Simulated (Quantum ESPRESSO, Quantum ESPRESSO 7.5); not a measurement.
## 1T-MnSe2, 1 layer: parallel layout and speed

Which layout of ranks, pools and threads suits 1T-MnSe2, 1 layer? The physics should not care; the clock does.

Program: Quantum ESPRESSO 7.5. Level of theory: plane-wave DFT, PBE, GBRV ultrasoft pseudopotentials. Results are calculated unless marked as measured.

## (1) Set-up

The cell holds 3 atoms: 2 Se and 1 Mn. Cell: a = 3.490 Å, b = 3.490 Å, c = 19.861 Å, α = 90.0°, β = 90.0°, γ = 120.0°. It derives from MnSe2. Vacuum lies along c.

As a file:

```cif
data_structure
_symmetry_space_group_name_H-M 'P 1'
_symmetry_Int_Tables_number 1
_cell_length_a 3.4900
_cell_length_b 3.4900
_cell_length_c 19.8606
_cell_angle_alpha 90.000
_cell_angle_beta 90.000
_cell_angle_gamma 120.000
_cell_volume 209.50
loop_
_atom_site_label
_atom_site_type_symbol
_atom_site_fract_x
_atom_site_fract_y
_atom_site_fract_z
_atom_site_occupancy
Se1 Se 0.66667 0.33333 0.92798 1
Mn2 Mn 0.00000 0.00000 0.00000 1
Se3 Se 0.33333 0.66667 0.07202 1
```

This sheet is a model structure: its symmetry is held, and its stability is not tested here.

## (2) Ground state: 4 ranks, 4 pools, 1 thread a rank

The first run is the reference of the series.

File c0.in:

```
&control
  prefix = 'c0'
  outdir = './out'
  pseudo_dir = './pseudo'
  calculation = 'scf'
  tprnfor = .true.
/
&system
  ibrav = 0
  nat = 3
  ntyp = 2
  ecutwfc = 40
  ecutrho = 200
  occupations = 'smearing'
  smearing = 'fd'
  degauss = 0.004
  assume_isolated = 'esm'
  esm_bc = 'bc1'
  nspin = 2
  starting_magnetization(2) = 0.67
/
&electrons
  conv_thr = 1e-07
  mixing_beta = 0.4
  electron_maxstep = 120
  mixing_mode = 'local-TF'
/
ATOMIC_SPECIES
  Se  78.9710  se_pbe_v1.uspp.F.UPF
  Mn  54.9380  mn_pbe_v1.5.uspp.F.UPF
CELL_PARAMETERS angstrom
  3.49000000000000 0.00000000000000 0.00000000000000
  -1.74500000000000 3.02242865920769 0.00000000000000
  0.00000000000000 0.00000000000000 19.86063466151598
ATOMIC_POSITIONS crystal
  Se  0.666666666667 0.333333333333 -0.072017705131
  Mn  0.000000000000 0.000000000000 0.000000000000
  Se  0.333333333333 0.666666666667 0.072017705131
K_POINTS automatic
  12 12 1 0 0 0
```

Command:

```
$ OMP_NUM_THREADS=1 mpirun -n 4 pw.x -nk 4 -in c0.in > c0.out
```

What it wrote:

```text
Program PWSCF v.7.5 starts
[citation notice left out]

     Parallel version (MPI & OpenMP), running on       4 processor cores
     Number of MPI processes:                 4
     Threads/MPI process:                     1

     MPI processes distributed on     1 nodes
[...]
Current dimensions of program PWSCF are:
     Max number of different atomic species (ntypx) = 10
     Max number of k-points (npk) =  40000
     Max angular momentum in pseudopotentials (lmaxx) =  4
     Message from routine setup:
     using ibrav=0 with symmetry is DISCOURAGED, use correct ibrav instead

     K-points division:     npool     =       4
     Subspace diagonalization in iterative solution of the eigenvalue problem:
     a serial algorithm will be used

     G-vector sticks info
     --------------------
     sticks:   dense  smooth     PW     G-vecs:    dense   smooth      PW
     Sum         595     475    151                67543    48265    8105

     Using Slab Decomposition

     bravais-lattice index     =            0
     lattice parameter (alat)  =       6.5951  a.u.
     unit-cell volume          =    1413.7454 (a.u.)^3
     number of atoms/cell      =            3
     number of atomic types    =            2
     number of electrons       =        27.00
     number of Kohn-Sham states=           18
     kinetic-energy cutoff     =      40.0000  Ry
     charge density cutoff     =     200.0000  Ry
     scf convergence threshold =      1.0E-07
     mixing beta               =       0.4000
     number of iterations used =            8  local-TF  mixing
     Exchange-correlation=  SLA  PW   PBX  PBC
                           (   1   4   3   4   0   0   0)

     Effective Screening Medium Method
     =================================
     Boundary Conditions: Vacuum-Slab-Vacuum
     total charge in unit cell        =   0.0000
     grid points for fit at edges     =        4

     celldm(1)=   6.595144  celldm(2)=   0.000000  celldm(3)=   0.000000
     celldm(4)=   0.000000  celldm(5)=   0.000000  celldm(6)=   0.000000

     crystal axes: (cart. coord. in units of alat)
               a(1) = (   1.000000   0.000000   0.000000 )
               a(2) = (  -0.500000   0.866025   0.000000 )
               a(3) = (   0.000000   0.000000   5.690726 )

     reciprocal axes: (cart. coord. in units 2 pi/alat)
               b(1) = (  1.000000  0.577350 -0.000000 )
               b(2) = (  0.000000  1.154701  0.000000 )
               b(3) = (  0.000000 -0.000000  0.175724 )

     PseudoPot. # 1 for Se read from file:
     ./pseudo/se_pbe_v1.uspp.F.UPF
     Pseudo is Ultrasoft + core correction, Zval =  6.0
     Generated by new atomic code, or converted to UPF format
     Using radial grid of  877 points,  6 beta functions with:
                l(1) =   0
                l(2) =   0
                l(3) =   1
                l(4) =   1
                l(5) =   2
                l(6) =   2
     Q(r) pseudized with  8 coefficients,  rinner =    1.300   1.300   1.300
                                                       1.300   1.300

     PseudoPot. # 2 for Mn read from file:
     ./pseudo/mn_pbe_v1.5.uspp.F.UPF
     Pseudo is Ultrasoft + core correction, Zval = 15.0
     Generated by new atomic code, or converted to UPF format
     Using radial grid of  859 points,  6 beta functions with:
                l(1) =   0
                l(2) =   0
                l(3) =   1
                l(4) =   1
                l(5) =   2
                l(6) =   2
     Q(r) pseudized with  8 coefficients,  rinner =    0.950   0.950   0.950
                                                       0.950   0.950

     atomic species   valence    mass     pseudopotential
     Se                6.00    78.97100     Se( 1.00)
     Mn               15.00    54.93800     Mn( 1.00)

     Starting magnetic structure
     atomic species   magnetization
     Se              0.000
     Mn              0.670

     12 Sym. Ops., with inversion, found

   Cartesian axes

     site n.     atom                  positions (alat units)
         1        Se     tau(   1) = (   0.5000000   0.2886751  -0.4098330  )
         2        Mn     tau(   2) = (   0.0000000   0.0000000   0.0000000  )
         3        Se     tau(   3) = (  -0.0000000   0.5773503   0.4098330  )

     number of k points=    19  Fermi-Dirac smearing, width (Ry)=  0.0040
                       cart. coord. in units 2pi/alat
        k(    1) = (   0.0000000   0.0000000   0.0000000), wk =   0.0069444
        k(    2) = (   0.0000000   0.0962250   0.0000000), wk =   0.0416667
        k(    3) = (   0.0000000   0.1924501   0.0000000), wk =   0.0416667
        k(    4) = (   0.0000000   0.2886751   0.0000000), wk =   0.0416667
        k(    5) = (   0.0000000   0.3849002   0.0000000), wk =   0.0416667
        k(    6) = (   0.0000000   0.4811252   0.0000000), wk =   0.0416667
        k(    7) = (   0.0000000  -0.5773503   0.0000000), wk =   0.0208333
        k(    8) = (   0.0833333   0.1443376   0.0000000), wk =   0.0416667
        k(    9) = (   0.0833333   0.2405626   0.0000000), wk =   0.0833333
        k(   10) = (   0.0833333   0.3367877   0.0000000), wk =   0.0833333
[...]
k(   19) = (   0.3333333   0.5773503   0.0000000), wk =   0.0138889

     Dense  grid:    67543 G-vectors     FFT dimensions: (  30,  30, 180)

     Smooth grid:    48265 G-vectors     FFT dimensions: (  27,  27, 160)

     Estimated max dynamical RAM per process >     143.65 MB

     Estimated total dynamical RAM >     475.67 MB

     Check: negative core charge=   -0.000009
     Generating pointlists ...
     new r_m :   0.2921 (alat units)  1.9262 (a.u.) for type    1
     new r_m :   0.2921 (alat units)  1.9262 (a.u.) for type    2

     Initial potential from superposition of free atoms

     starting charge      26.4998, renormalised to      27.0000

     negative rho (up, down):  5.500E-04 1.255E-04
     Starting wfcs are   21 randomized atomic wfcs

     total cpu time spent up to now is        1.2 secs

     per-process dynamical memory:    72.4 Mb

     Self-consistent Calculation

     iteration #  1     ecut=    40.00 Ry     beta= 0.40
     Davidson diagonalization with overlap
     ethr =  1.00E-02,  avg # of iterations =  6.0

     negative rho (up, down):  9.152E-04 3.008E-04

     total cpu time spent up to now is        3.8 secs

     total energy              =    -298.13709445 Ry
     estimated scf accuracy    <       1.65831148 Ry

     total magnetization       =     3.06 Bohr mag/cell
[...]
total energy              =    -298.51914366 Ry
     estimated scf accuracy    <       0.00386693 Ry

     total magnetization       =     2.83 Bohr mag/cell
     absolute magnetization    =     3.34 Bohr mag/cell

     iteration # 12     ecut=    40.00 Ry     beta= 0.40
[...]
negative rho (up, down):  1.088E-03 3.251E-04

[...]
total energy              =    -298.51857363 Ry
     estimated scf accuracy    <       0.00170419 Ry

     total magnetization       =     2.84 Bohr mag/cell
     absolute magnetization    =     3.32 Bohr mag/cell

     iteration # 13     ecut=    40.00 Ry     beta= 0.40
[...]
c_bands:  1 eigenvalues not converged
     c_bands:  1 eigenvalues not converged
[...]
negative rho (up, down):  1.440E-03 5.086E-04

[...]
total energy              =    -298.51866003 Ry
     estimated scf accuracy    <       0.00028953 Ry

     total magnetization       =     2.84 Bohr mag/cell
     absolute magnetization    =     3.31 Bohr mag/cell

     iteration # 14     ecut=    40.00 Ry     beta= 0.40
[...]
c_bands:  1 eigenvalues not converged
     c_bands:  1 eigenvalues not converged
     c_bands:  1 eigenvalues not converged
     c_bands:  1 eigenvalues not converged
     c_bands:  1 eigenvalues not converged
     c_bands:  1 eigenvalues not converged
[...]
negative rho (up, down):  1.238E-03 3.436E-04

[...]
total energy              =    -298.51894140 Ry
     estimated scf accuracy    <       0.00038379 Ry

     total magnetization       =     2.85 Bohr mag/cell
     absolute magnetization    =     3.32 Bohr mag/cell

[...]
iteration # 17     ecut=    40.00 Ry     beta= 0.40
[...]
negative rho (up, down):  2.009E-03 8.989E-04

[...]
total energy              =    -298.51871654 Ry
     estimated scf accuracy    <       0.00003990 Ry

     total magnetization       =     2.84 Bohr mag/cell
     absolute magnetization    =     3.32 Bohr mag/cell

     iteration # 18     ecut=    40.00 Ry     beta= 0.40
[...]
negative rho (up, down):  2.081E-03 9.707E-04

[...]
total energy              =    -298.51865451 Ry
     estimated scf accuracy    <       0.00002882 Ry

     total magnetization       =     2.85 Bohr mag/cell
     absolute magnetization    =     3.32 Bohr mag/cell

     iteration # 19     ecut=    40.00 Ry     beta= 0.40
[...]
negative rho (up, down):  2.086E-03 9.791E-04

[...]
total energy              =    -298.51865735 Ry
     estimated scf accuracy    <       0.00000763 Ry

     total magnetization       =     2.85 Bohr mag/cell
     absolute magnetization    =     3.33 Bohr mag/cell

     iteration # 20     ecut=    40.00 Ry     beta= 0.40
[...]
negative rho (up, down):  2.087E-03 9.786E-04

[...]
total energy              =    -298.51865424 Ry
     estimated scf accuracy    <       0.00000692 Ry

     total magnetization       =     2.85 Bohr mag/cell
     absolute magnetization    =     3.33 Bohr mag/cell

     iteration # 21     ecut=    40.00 Ry     beta= 0.40
[...]
negative rho (up, down):  2.086E-03 9.776E-04

[...]
total energy              =    -298.51864599 Ry
     estimated scf accuracy    <       0.00000306 Ry

     total magnetization       =     2.85 Bohr mag/cell
     absolute magnetization    =     3.33 Bohr mag/cell

     iteration # 22     ecut=    40.00 Ry     beta= 0.40
[...]
negative rho (up, down):  2.091E-03 9.825E-04

[...]
total energy              =    -298.51864519 Ry
     estimated scf accuracy    <       0.00000030 Ry

     total magnetization       =     2.85 Bohr mag/cell
     absolute magnetization    =     3.33 Bohr mag/cell

     iteration # 23     ecut=    40.00 Ry     beta= 0.40
[...]
negative rho (up, down):  2.097E-03 9.885E-04

[...]
total energy              =    -298.51864267 Ry
     estimated scf accuracy    <       0.00000014 Ry

     total magnetization       =     2.85 Bohr mag/cell
     absolute magnetization    =     3.33 Bohr mag/cell

     iteration # 24     ecut=    40.00 Ry     beta= 0.40
[...]
negative rho (up, down):  2.096E-03 9.892E-04

     Magnetic moment per site  (integrated on atomic sphere of radius R)
     atom   1 (R=0.292)  charge=  3.6308  magn= -0.0752
     atom   2 (R=0.292)  charge= 13.1481  magn=  2.8687
     atom   3 (R=0.292)  charge=  3.6308  magn= -0.0752

[...]
End of self-consistent calculation

 ------ SPIN UP ------------

          k = 0.0000 0.0000 0.0000 (  6111 PWs)   bands (ev):

   -86.6086 -55.3422 -55.3422 -55.2972 -19.4439 -18.1626 -10.4079  -9.0103
    -9.0103  -7.8179  -7.8179  -7.1298  -6.4979  -4.8027  -4.8026  -3.1682
    -3.1682  -1.0704

          k = 0.0000 0.0962 0.0000 (  6111 PWs)   bands (ev):

   -86.6085 -55.3431 -55.3424 -55.2971 -19.3654 -18.1219 -10.3234  -9.1309
    -8.9748  -7.8881  -7.8631  -7.1924  -6.3550  -5.1926  -4.8846  -3.6400
    -3.2468  -0.9203

          k = 0.0000 0.1925 0.0000 (  6073 PWs)   bands (ev):

   -86.6083 -55.3458 -55.3431 -55.2966 -19.1381 -18.0089 -10.0833  -9.4090
    -8.8825  -8.1942  -7.9651  -7.3720  -6.1153  -5.8744  -5.1450  -4.4537
    -3.3952  -0.5514

          k = 0.0000 0.2887 0.0000 (  6051 PWs)   bands (ev):

   -86.6081 -55.3494 -55.3440 -55.2960 -18.7898 -17.8513  -9.8338  -9.6485
    -8.8598  -8.7891  -8.0249  -7.5292  -6.4493  -6.2398  -5.5650  -4.6813
    -3.5014  -0.0345

          k = 0.0000 0.3849 0.0000 (  6022 PWs)   bands (ev):

   -86.6079 -55.3529 -55.3449 -55.2955 -18.3748 -17.6992 -10.2698  -9.6162
    -9.1510  -8.7778  -7.9201  -7.5928  -7.1066  -6.5194  -6.0576  -4.3416
    -3.5536  -0.0370

          k = 0.0000 0.4811 0.0000 (  6016 PWs)   bands (ev):

   -86.6077 -55.3556 -55.3455 -55.2950 -17.9818 -17.6241 -10.8549  -9.7653
    -8.9535  -8.8242  -7.6696  -7.5520  -7.4972  -6.8218  -6.5236  -4.0257
    -3.5757  -0.3223

[...]
the Fermi energy is    -5.0925 ev

!    total energy              =    -298.51863909 Ry
     estimated scf accuracy    <       0.00000004 Ry
     smearing contrib. (-TS)   =      -0.00074627 Ry
     internal energy E=F+TS    =    -298.51789282 Ry

     The total energy is F=E-TS. E is the sum of the following terms:
     one-electron contribution =     431.05637574 Ry
     hartree contribution      =    -219.04105657 Ry
     xc contribution           =     -85.95470979 Ry
     ewald contribution        =    -424.57850220 Ry

     total magnetization       =     2.85 Bohr mag/cell
     absolute magnetization    =     3.33 Bohr mag/cell

     convergence has been achieved in  24 iterations

     negative rho (up, down):  2.096E-03 9.892E-04

     Forces acting on atoms (cartesian axes, Ry/au):

     atom    1 type  1   force =     0.00000000   -0.00000000   -0.00051633
     atom    2 type  2   force =     0.00000000    0.00000000    0.00000000
     atom    3 type  1   force =    -0.00000000    0.00000000    0.00051633

     Total force =     0.000730     Total SCF correction =     0.000496
     SCF correction compared to forces is large: reduce conv_thr to get better values

[...]
=------------------------------------------------------------------------------=
   JOB DONE.
=------------------------------------------------------------------------------=
[...]
```

Elapsed: 63 s, on 4 MPI ranks of Arm Neoverse V2, shared host; peak memory 0.65 GiB.

This step gave:

| Property | Result |
| --- | --- |
| free energy | -4061.5530 eV |
| energy at zero smearing | -4061.5479 eV |
| Fermi energy | -5.093 eV |
| magnetization | 2.85 μB |
| absolute magnetization | 3.33 μB |
| site moments | -0.0752, 2.869, -0.0752 μB |
| vacuum line at the lower end of the cell, over the Fermi level | 5.093 eV |
| vacuum line at the upper end of the cell, over the Fermi level | 5.092 eV |

Electrostatic potential energy of an electron; zero at the Fermi level. Table of potential energy, planar mean by z:

```
z (Å)  potential energy, planar mean (eV)
 -9.5                                5.09
 -9.0                                5.09
 -8.5                                5.09
 -8.0                                5.09
 -7.5                                5.09
 -7.0                                5.09
 -6.5                                5.09
 -6.0                                5.09
 -5.5                                5.09
 -5.0                                5.09
 -4.5                                5.09
 -4.0                                5.07
 -3.5                                4.98
 -3.0                                4.62
 -2.5                                3.01
 -2.0                               -3.89
 -1.5                               -13.9
 -1.0                               -9.37
 -0.5                               -7.14
  0.0                               -15.4
  0.5                               -7.14
  1.0                               -9.37
  1.5                               -13.9
  2.0                               -3.89
  2.5                                3.01
  3.0                                4.62
  3.5                                4.98
  4.0                                5.07
  4.5                                5.09
  5.0                                5.09
  5.5                                5.09
  6.0                                5.09
  6.5                                5.09
  7.0                                5.09
  7.5                                5.09
  8.0                                5.09
  8.5                                5.09
  9.0                                5.09
  9.5                                5.09
```

The program's own clock; routines nest. Time by routine:

```
   routine  wall time (s)  calls
     PWSCF             62      1
 electrons          60.36      1
   c_bands          40.09     24
   cegterg          34.46    240
     h_psi          27.19   1639
      fftw          25.06  30336
  vloc_psi          23.43   1639
  sum_band           8.76     24
   mix_rho            6.4     24
      ffts           3.81   2927
      newd           2.65     25
  v_of_rho           2.44     25
    calbec           2.37   1919
add_vuspsi            1.9   1639
```

The vacuum levels are read from the outermost 0.7 Å of the cell on either side.

The run needed 24 iterations to bring the estimated error under 1e-07 Ry; the largest force on any atom, held or free, is 0.01 eV/Å. The cell keeps a moment of 2.9 μB.

Inside the slab this potential holds the local part of the pseudopotentials, which can be repulsive at the nuclei; only its value in the vacuum has a meaning of its own.

[end of part 1 of 4]

[Logs are printed without paths, hosts, clocks, repeated set-up lines and the standing remarks that a program may print on its own settings, such as how far it seeks lower states.]

[Hosts, paths, dates, database ids (printed as entryN), source tags and the programs' standing remarks are cut or masked in the printed files.]

[Maps of the electrostatic potential energy from the unnamed code leave out the sawtooth potential of an applied field or a dipole correction, so their vacuum need not be flat; planar profiles and work functions include it.]
